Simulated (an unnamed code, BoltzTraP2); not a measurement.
# Strain and the band edges of Na3SF (invented, antiperovskite type)

Wanted: volume and shear deformation potentials of Na3SF (invented, antiperovskite type), with elastic constants from the same runs. The cell was relaxed beforehand at this level; its volume lies 27.6 % under that of the starting entry.

Program: the unnamed code. Level of theory: DFT PBEsol, scalar-relativistic, plane waves, PAW. Results are calculated unless marked as measured.

## Step 1: The structure

Symmetry: Pm-3m, No. 221, cubic system. Conventional cell: a = 5.136 Å, b = 5.136 Å, c = 5.136 Å, α = 90.00°, β = 90.00°, γ = 90.00°. Nearest to F lie 12 Na at 3.63 Å. Nearest to S lie 6 Na at 2.57 Å. Nearest to Na lie 2 S at 2.57 Å. Farther neighbours and most contacts between anions are not listed.

## Step 2: Tight relaxation

The runs that follow take small differences, which need a base closer to rest than an ordinary relaxation gives.

input.yaml reads:

```yaml
crystal:
  lattice:
    - [5.1356869555, 0.0, 0.0]
    - [0.0, 5.1356869555, 0.0]
    - [0.0, 0.0, 5.1356869555]
  atoms:
    - { symbol: F, position: [0.0, 0.0, 0.0] }
    - { symbol: S, position: [0.5, 0.5, 0.5] }
    - { symbol: Na, position: [0.5, 0.5, 0.0] }
    - { symbol: Na, position: [0.5, 0.0, 0.5] }
    - { symbol: Na, position: [0.0, 0.5, 0.5] }
kpoints:
  mp_grid: { grid: [6, 6, 6] }
hamiltonian:
  xc: pbesol
scf:
  occupations: { method: fixed }
output:
  forces: true
  stress: true
  eigenvalues: true
relax:
  adjacent_minimum: "off"
  f_tol: 0.001
  max_steps: 60
  cell: { stress_tol: 0.01 }
```

Run with:

```sh
dft run input.yaml --threads 4 --pin off --max-ram 9216MiB --backend cpu --events-out ev --progress --plain --runs-dir out
```

Numbers of over 12 decimals in the logs are rounded to 6 here.

Output:

```text
Engine: dft, aarch64-unknown-linux-gnu
Pseudopotentials: kind: paw
Pseudopotential: F, paw, valence charge 7, recommended cutoff 420 eV (normal), F.paw
Pseudopotential: S, paw, valence charge 6, recommended cutoff 420 eV (normal), S.paw
Pseudopotential: Na, paw, valence charge 9, recommended cutoff 420 eV (normal), Na.paw
Functional definition: PBEsol
  exchange = pbesol_x
[...]
cell:  # Å, volume = 135.4552 Å³
    - [5.1356869555, 0.0, 0.0]
    - [0.0, 5.1356869555, 0.0]
    - [0.0, 0.0, 5.1356869555]
  atoms:
    - { symbol: F, position: [0.0, 0.0, 0.0] }
    - { symbol: S, position: [0.5, 0.5, 0.5] }
    - { symbol: Na, position: [0.5, 0.5, 0.0] }
    - { symbol: Na, position: [0.5, 0.0, 0.5] }
    - { symbol: Na, position: [0.0, 0.5, 0.5] }
[key lines of the parts left out:]
SCF converged after 8 iterations
Free energy (F): -6116.455152 eV
Fermi energy:    -0.269765 eV
P = ⅓ Tr σ = -0.0075 GPa (-0.075 kbar)
```

It took 2 s on 4 threads of Arm Neoverse V2, shared host; peak memory 0.43 GiB.

Little changed from the start: no atom moved by 0.005 Å and no cell edge by 0.1 %.

This step gave:

```yaml
free_energy: -6116.4552 eV
pressure: -0.007509 GPa
energy_per_atom: -1223.2910 eV
volume_per_atom: 27.09 Å³
vbm_k: 0, 0, 0
cbm_k: 0, 0, 0
gap_on_the_ground_state_mesh: 2.649 eV
direct_gap_on_the_ground_state_mesh: 2.649 eV
```

## Step 3: Effective masses

Central differences along 13 directions give the curvature at each extremum. Two step lengths are used, which the caption names.

input.yaml, the sections that differ from step 2:

```yaml
scf:
  occupations: { method: gaussian, width: 0.01 }
  n_extra_bands: 11
output:
  eigenvalues: true
  eigenstates:
    kpoints:
      - [0.0, 0.0, 0.0]
      - [0.00653896, 0.0, 0.0]
      - [0.0, 0.00653896, 0.0]
      - [0.0, 0.0, 0.00653896]
      - [0.004623743, 0.004623743, 0.0]
      - [0.004623743, -0.004623743, 0.0]
      - [0.004623743, 0.0, 0.004623743]
      - [0.004623743, 0.0, -0.004623743]
      [... 98 more points cut here ...]
checkpoint:
  read: start.run
  write: ck
  compress: false
  write_wavefunctions: false
  write_every: 100000
# crystal, kpoints, hamiltonian: as in step 2
# relax: removed
```

Output:

```text
Warning: checkpoint.read: basis.xc_grid differs: saved 2, current 1 (points along each axis for each point of the dense box; where the key is left out runs that use forces, runs that use the stress, dielectric runs by a finite field, finite-displacement phonons, runs of phonons.displacement_patterns under a GGA or a meta-GGA, phonons by method: dfpt, dielectric runs by the response, runs on support functions, runs on [...]
[...]
--- Band table (eV; the first three rows and the last of 20) ---
  k-point 0: bands = [... 16 lower, -0.7339, -0.2697, -0.2697, -0.2697, 2.3799, 5.9986, 5.9986, 8.5894, ... 7 higher]
  k-point 1: bands = [... 16 lower, -0.7011, -0.4150, -0.2983, -0.2983, 2.7045, 5.9338, 6.1597, 7.8637, ... 7 higher]
  k-point 2: bands = [... 16 lower, -0.6121, -0.5838, -0.3785, -0.3785, 3.4506, 5.4042, 6.6385, 7.3135, ... 7 higher]
  k-point 19: bands = [... 16 lower, -1.0115, -0.5902, -0.5902, -0.5902, 5.2101, 5.2101, 5.2101, 7.7251, ... 7 higher]
[key lines of the parts left out:]
SCF converged after 2 iterations
Free energy (F): -6116.455591 eV
Fermi energy:    1.055139 eV
```

The job ended after 3.6 s (4 threads; peak memory 0.47 GiB).

This step gave:

```yaml
free_energy: -6116.4556 eV
energy_per_atom: -1223.2911 eV
gap: 2.650 eV
gap_on_the_ground_state_mesh: 2.650 eV
direct_gap_on_the_ground_state_mesh: 2.650 eV
least_direct_gap_at_the_extrema: 2.650 eV
```

Principal masses from central differences at 0.008 and 0.03 1/Å; none where several bands meet, where no mass tensor could be fitted or where the gap at the point is too small for a parabola. Band extrema:

```csv
band,point,k1,k2,k3,valleys in the zone,degeneracy,E - E_VBM (eV),direct gap there (eV),m1 (m_e),m2 (m_e),m3 (m_e),DOS mass of one valley (m_e),conductivity mass (m_e),non-parabolicity (1/eV)
conduction,Γ,0,0,0,1,1,2.65,2.65,0.443,0.443,0.443,0.443,0.443,-
valence,Γ,0,0,0,1,3,0,2.65,-,-,-,-,-,-
```

The refined gap is 2.650 eV, within a few meV of the value on the ground-state mesh. The valence top is threefold here, which spin–orbit coupling would split.

## Step 4: Strained cell: uniform, +0.5 %

Uniform scaling of the cell gives the volume potentials and the stiffness against it.

The cell differs from the one that the last finished run ended in (a 5.136 → 5.161 Å, b 5.136 → 5.161 Å, c 5.136 → 5.161 Å).

input.yaml reads:

```yaml
crystal:
  lattice:
    - [5.1613653903, 0.0, 0.0]
    - [0.0, 5.1613653903, 0.0]
    - [0.0, 0.0, 5.1613653903]
  atoms:
    - { symbol: F, position: [0.0, 0.0, 0.0] }
    - { symbol: S, position: [0.5, 0.5, 0.5] }
    - { symbol: Na, position: [0.5, 0.5, 0.0] }
    - { symbol: Na, position: [0.5, 0.0, 0.5] }
    - { symbol: Na, position: [0.0, 0.5, 0.5] }
kpoints:
  mp_grid: { grid: [4, 4, 4] }
hamiltonian:
  xc: pbesol
scf:
  occupations: { method: gaussian, width: 0.01 }
  n_extra_bands: 9
output:
  forces: true
  stress: true
  eigenvalues: true
  eigenstates: { kpoints: [[0.0, 0.0, 0.0], [0.0, 0.0, 0.0]] }
  write_potential: true
  volumetric_format: npy
```

Output:

```text
[...]
Crystal: 5 atoms, lattice volume = 137.497 Å³
Basis set: ecut = 420 eV, 2721 PW (Γ), exchange–correlation on 72×72×72 points (8 copies of the dense FFT grid, shifted against one another)
Bands: 29, of which v1, the nominal top of the filled ones, is band 20 counted from 1 (19 counted from 0)
Symmetry: 48 space group operations
[...]
k-points: 10 of 64
[...]
k-point 0: bands = [... 16 lower, -0.7850, -0.3284, -0.3284, -0.3284, 2.2937, 5.8903, 5.8903, 8.4910, ... 5 higher]
  k-point 1: bands = [... 16 lower, -0.7146, -0.5591, -0.3895, -0.3895, 2.9515, 5.6293, 6.2478, 7.4460, ... 5 higher]
  k-point 2: bands = [... 16 lower, -0.5648, -0.5648, -0.5305, -0.5305, 4.0457, 4.6117, 7.0178, 7.0178, ... 5 higher]
  k-point 9: bands = [... 16 lower, -1.0674, -0.6294, -0.6294, -0.6294, 5.1179, 5.1179, 5.1179, 7.5799, ... 5 higher]
[key lines of the parts left out:]
SCF converged after 8 iterations
Free energy (F): -6116.452953 eV
Fermi energy:    0.982674 eV
P = ⅓ Tr σ = -0.2952 GPa (-2.952 kbar)
```

Elapsed: 0.85 s, on 4 threads; peak memory 0.38 GiB.

A gap read on the k-mesh alone can miss the band edges.

From the run's Fermi level; bands 1 to 20 are filled. Levels at the listed points:

```csv
k1,k2,k3,band 18 (eV),band 19 (eV),band 20 (eV),band 21 (eV),band 22 (eV),band 23 (eV)
0,0,0,-1.311,-1.311,-1.311,1.311,4.908,4.908
0,0,0,-1.311,-1.311,-1.311,1.311,4.908,4.908
```

The pressure is -0.30 GPa.

## Step 5: Strained cell: uniform, -0.5 %

The same strain reversed: the difference of the two runs gives the linear term.

The cell differs from the one that the last finished run ended in (a 5.161 → 5.110 Å, b 5.161 → 5.110 Å, c 5.161 → 5.110 Å).

input.yaml, as its differences from that of step 4:

```diff
@@ -2,5 +2,5 @@
   lattice:
-    - [5.1613653903, 0.0, 0.0]
-    - [0.0, 5.1613653903, 0.0]
-    - [0.0, 0.0, 5.1613653903]
+    - [5.1100085207, 0.0, 0.0]
+    - [0.0, 5.1100085207, 0.0]
+    - [0.0, 0.0, 5.1100085207]
   atoms:
```

Output:

```text
[...]
Crystal: 5 atoms, lattice volume = 133.433 Å³
Basis set: ecut = 420 eV, 2553 PW (Γ), exchange–correlation on 72×72×72 points (8 copies of the dense FFT grid, shifted against one another)
Bands: 29, of which v1, the nominal top of the filled ones, is band 20 counted from 1 (19 counted from 0)
Symmetry: 48 space group operations
[...]
k-points: 10 of 64
[...]
k-point 0: bands = [... 16 lower, -0.6819, -0.2085, -0.2085, -0.2085, 2.4671, 6.1068, 6.1068, 8.6859, ... 5 higher]
  k-point 1: bands = [... 16 lower, -0.6092, -0.4683, -0.2729, -0.2729, 3.1419, 5.8544, 6.4725, 7.6560, ... 5 higher]
  k-point 2: bands = [... 16 lower, -0.4460, -0.4460, -0.4274, -0.4274, 4.2719, 4.8138, 7.2207, 7.2207, ... 5 higher]
  k-point 9: bands = [... 16 lower, -0.9529, -0.5507, -0.5507, -0.5507, 5.3030, 5.3030, 5.3030, 7.8736, ... 5 higher]
[key lines of the parts left out:]
SCF converged after 8 iterations
Free energy (F): -6116.452954 eV
Fermi energy:    1.129300 eV
P = ⅓ Tr σ = 0.3024 GPa (3.024 kbar)
```

It took 0.87 s on 4 threads; peak memory 0.38 GiB.

From the run's Fermi level; bands 1 to 20 are filled. Levels at the listed points:

```csv
k1,k2,k3,band 18 (eV),band 19 (eV),band 20 (eV),band 21 (eV),band 22 (eV),band 23 (eV)
0,0,0,-1.338,-1.338,-1.338,1.338,4.978,4.978
0,0,0,-1.338,-1.338,-1.338,1.338,4.978,4.978
```

The pressure is 0.30 GPa.

The run ends at a pressure of 0.30 GPa.

## Step 6: Strained cell: along z, +0.5 %

A stretch along z lowers the symmetry: it can split degenerate edges and shift valleys on the z axis against those on x and y.

The cell differs from the one that the last finished run ended in (a 5.110 → 5.136 Å, b 5.110 → 5.136 Å, c 5.110 → 5.161 Å).

input.yaml, as its differences from that of step 5:

```diff
@@ -2,5 +2,5 @@
   lattice:
-    - [5.1100085207, 0.0, 0.0]
-    - [0.0, 5.1100085207, 0.0]
-    - [0.0, 0.0, 5.1100085207]
+    - [5.1356869555, 0.0, 0.0]
+    - [0.0, 5.1356869555, 0.0]
+    - [0.0, 0.0, 5.1613653903]
   atoms:
```

Output:

```text
[...]
Crystal: 5 atoms, lattice volume = 136.132 Å³
Basis set: ecut = 420 eV, 2641 PW (Γ), exchange–correlation on 72×72×72 points (8 copies of the dense FFT grid, shifted against one another)
Bands: 29, of which v1, the nominal top of the filled ones, is band 20 counted from 1 (19 counted from 0)
Symmetry: 16 space group operations
[...]
k-points: 18 of 64
[...]
k-point 0: bands = [... 16 lower, -0.7478, -0.2903, -0.2890, -0.2890, 2.3507, 5.9394, 5.9842, 8.5512, ... 5 higher]
  k-point 1: bands = [... 16 lower, -0.6772, -0.5287, -0.3514, -0.3514, 3.0114, 5.6864, 6.3420, 7.5253, ... 5 higher]
  k-point 2: bands = [... 16 lower, -0.5179, -0.5179, -0.5023, -0.5023, 4.1093, 4.6749, 7.0987, 7.0987, ... 5 higher]
  k-point 17: bands = [... 16 lower, -1.0244, -0.6041, -0.6041, -0.6027, 5.1628, 5.1868, 5.1868, 7.6706, ... 5 higher]
[key lines of the parts left out:]
SCF converged after 8 iterations
Free energy (F): -6116.454150 eV
Fermi energy:    1.030849 eV
P = ⅓ Tr σ = -0.1039 GPa (-1.039 kbar)
```

It took 1.2 s on 4 threads; peak memory 0.41 GiB; 4.2 s of CPU time.

From the run's Fermi level; bands 1 to 20 are filled. Levels at the listed points:

```csv
k1,k2,k3,band 18 (eV),band 19 (eV),band 20 (eV),band 21 (eV),band 22 (eV),band 23 (eV)
0,0,0,-1.321,-1.32,-1.32,1.32,4.909,4.953
0,0,0,-1.321,-1.32,-1.32,1.32,4.909,4.953
```

At this level the gap is 2.64 eV on the k-mesh of the self-consistent run, which can miss the band edges.

## Step 7: Strained cell: along z, -0.5 %

The same strain reversed: the difference of the two runs gives the linear term.

The cell differs from the one that the last finished run ended in (c 5.161 → 5.110 Å).

input.yaml, as its differences from that of step 6:

```diff
@@ -4,3 +4,3 @@
     - [0.0, 5.1356869555, 0.0]
-    - [0.0, 0.0, 5.1613653903]
+    - [0.0, 0.0, 5.1100085207]
   atoms:
```

Output:

```text
[...]
Crystal: 5 atoms, lattice volume = 134.778 Å³
Basis set: ecut = 420 eV, 2601 PW (Γ), exchange–correlation on 72×72×72 points (8 copies of the dense FFT grid, shifted against one another)
Bands: 29, of which v1, the nominal top of the filled ones, is band 20 counted from 1 (19 counted from 0)
Symmetry: 16 space group operations
[...]
k-points: 18 of 64
[...]
k-point 0: bands = [... 16 lower, -0.7104, -0.2500, -0.2500, -0.2486, 2.4085, 6.0112, 6.0567, 8.6077, ... 5 higher]
  k-point 1: bands = [... 16 lower, -0.6470, -0.5002, -0.3136, -0.3136, 3.0802, 5.7958, 6.3767, 7.5754, ... 5 higher]
  k-point 2: bands = [... 16 lower, -0.4762, -0.4762, -0.4752, -0.4752, 4.2067, 4.7488, 7.1382, 7.1382, ... 5 higher]
  k-point 17: bands = [... 16 lower, -0.9890, -0.5783, -0.5769, -0.5769, 5.2324, 5.2324, 5.2566, 7.7717, ... 5 higher]
[key lines of the parts left out:]
SCF converged after 8 iterations
Free energy (F): -6116.454222 eV
Fermi energy:    1.079936 eV
P = ⅓ Tr σ = 0.0953 GPa (0.953 kbar)
```

The job ended after 1.3 s (4 threads; peak memory 0.42 GiB; 4.4 s of CPU time).

From the run's Fermi level; bands 1 to 20 are filled. Levels at the listed points:

```csv
k1,k2,k3,band 18 (eV),band 19 (eV),band 20 (eV),band 21 (eV),band 22 (eV),band 23 (eV)
0,0,0,-1.33,-1.33,-1.329,1.329,4.931,4.977
0,0,0,-1.33,-1.33,-1.329,1.329,4.931,4.977
```

The run ends at a pressure of 0.10 GPa.

(Continued in part 2 of 2.)

[Launcher and loader lines and one remark on files are left out of these logs.]

[Logs are printed without paths, hosts, clocks, repeated set-up lines and the standing remarks that a program may print on its own settings, such as how far it seeks lower states.]

[Hosts, paths, dates, database ids (printed as entryN), source tags and the programs' standing remarks are cut or masked in the printed files.]
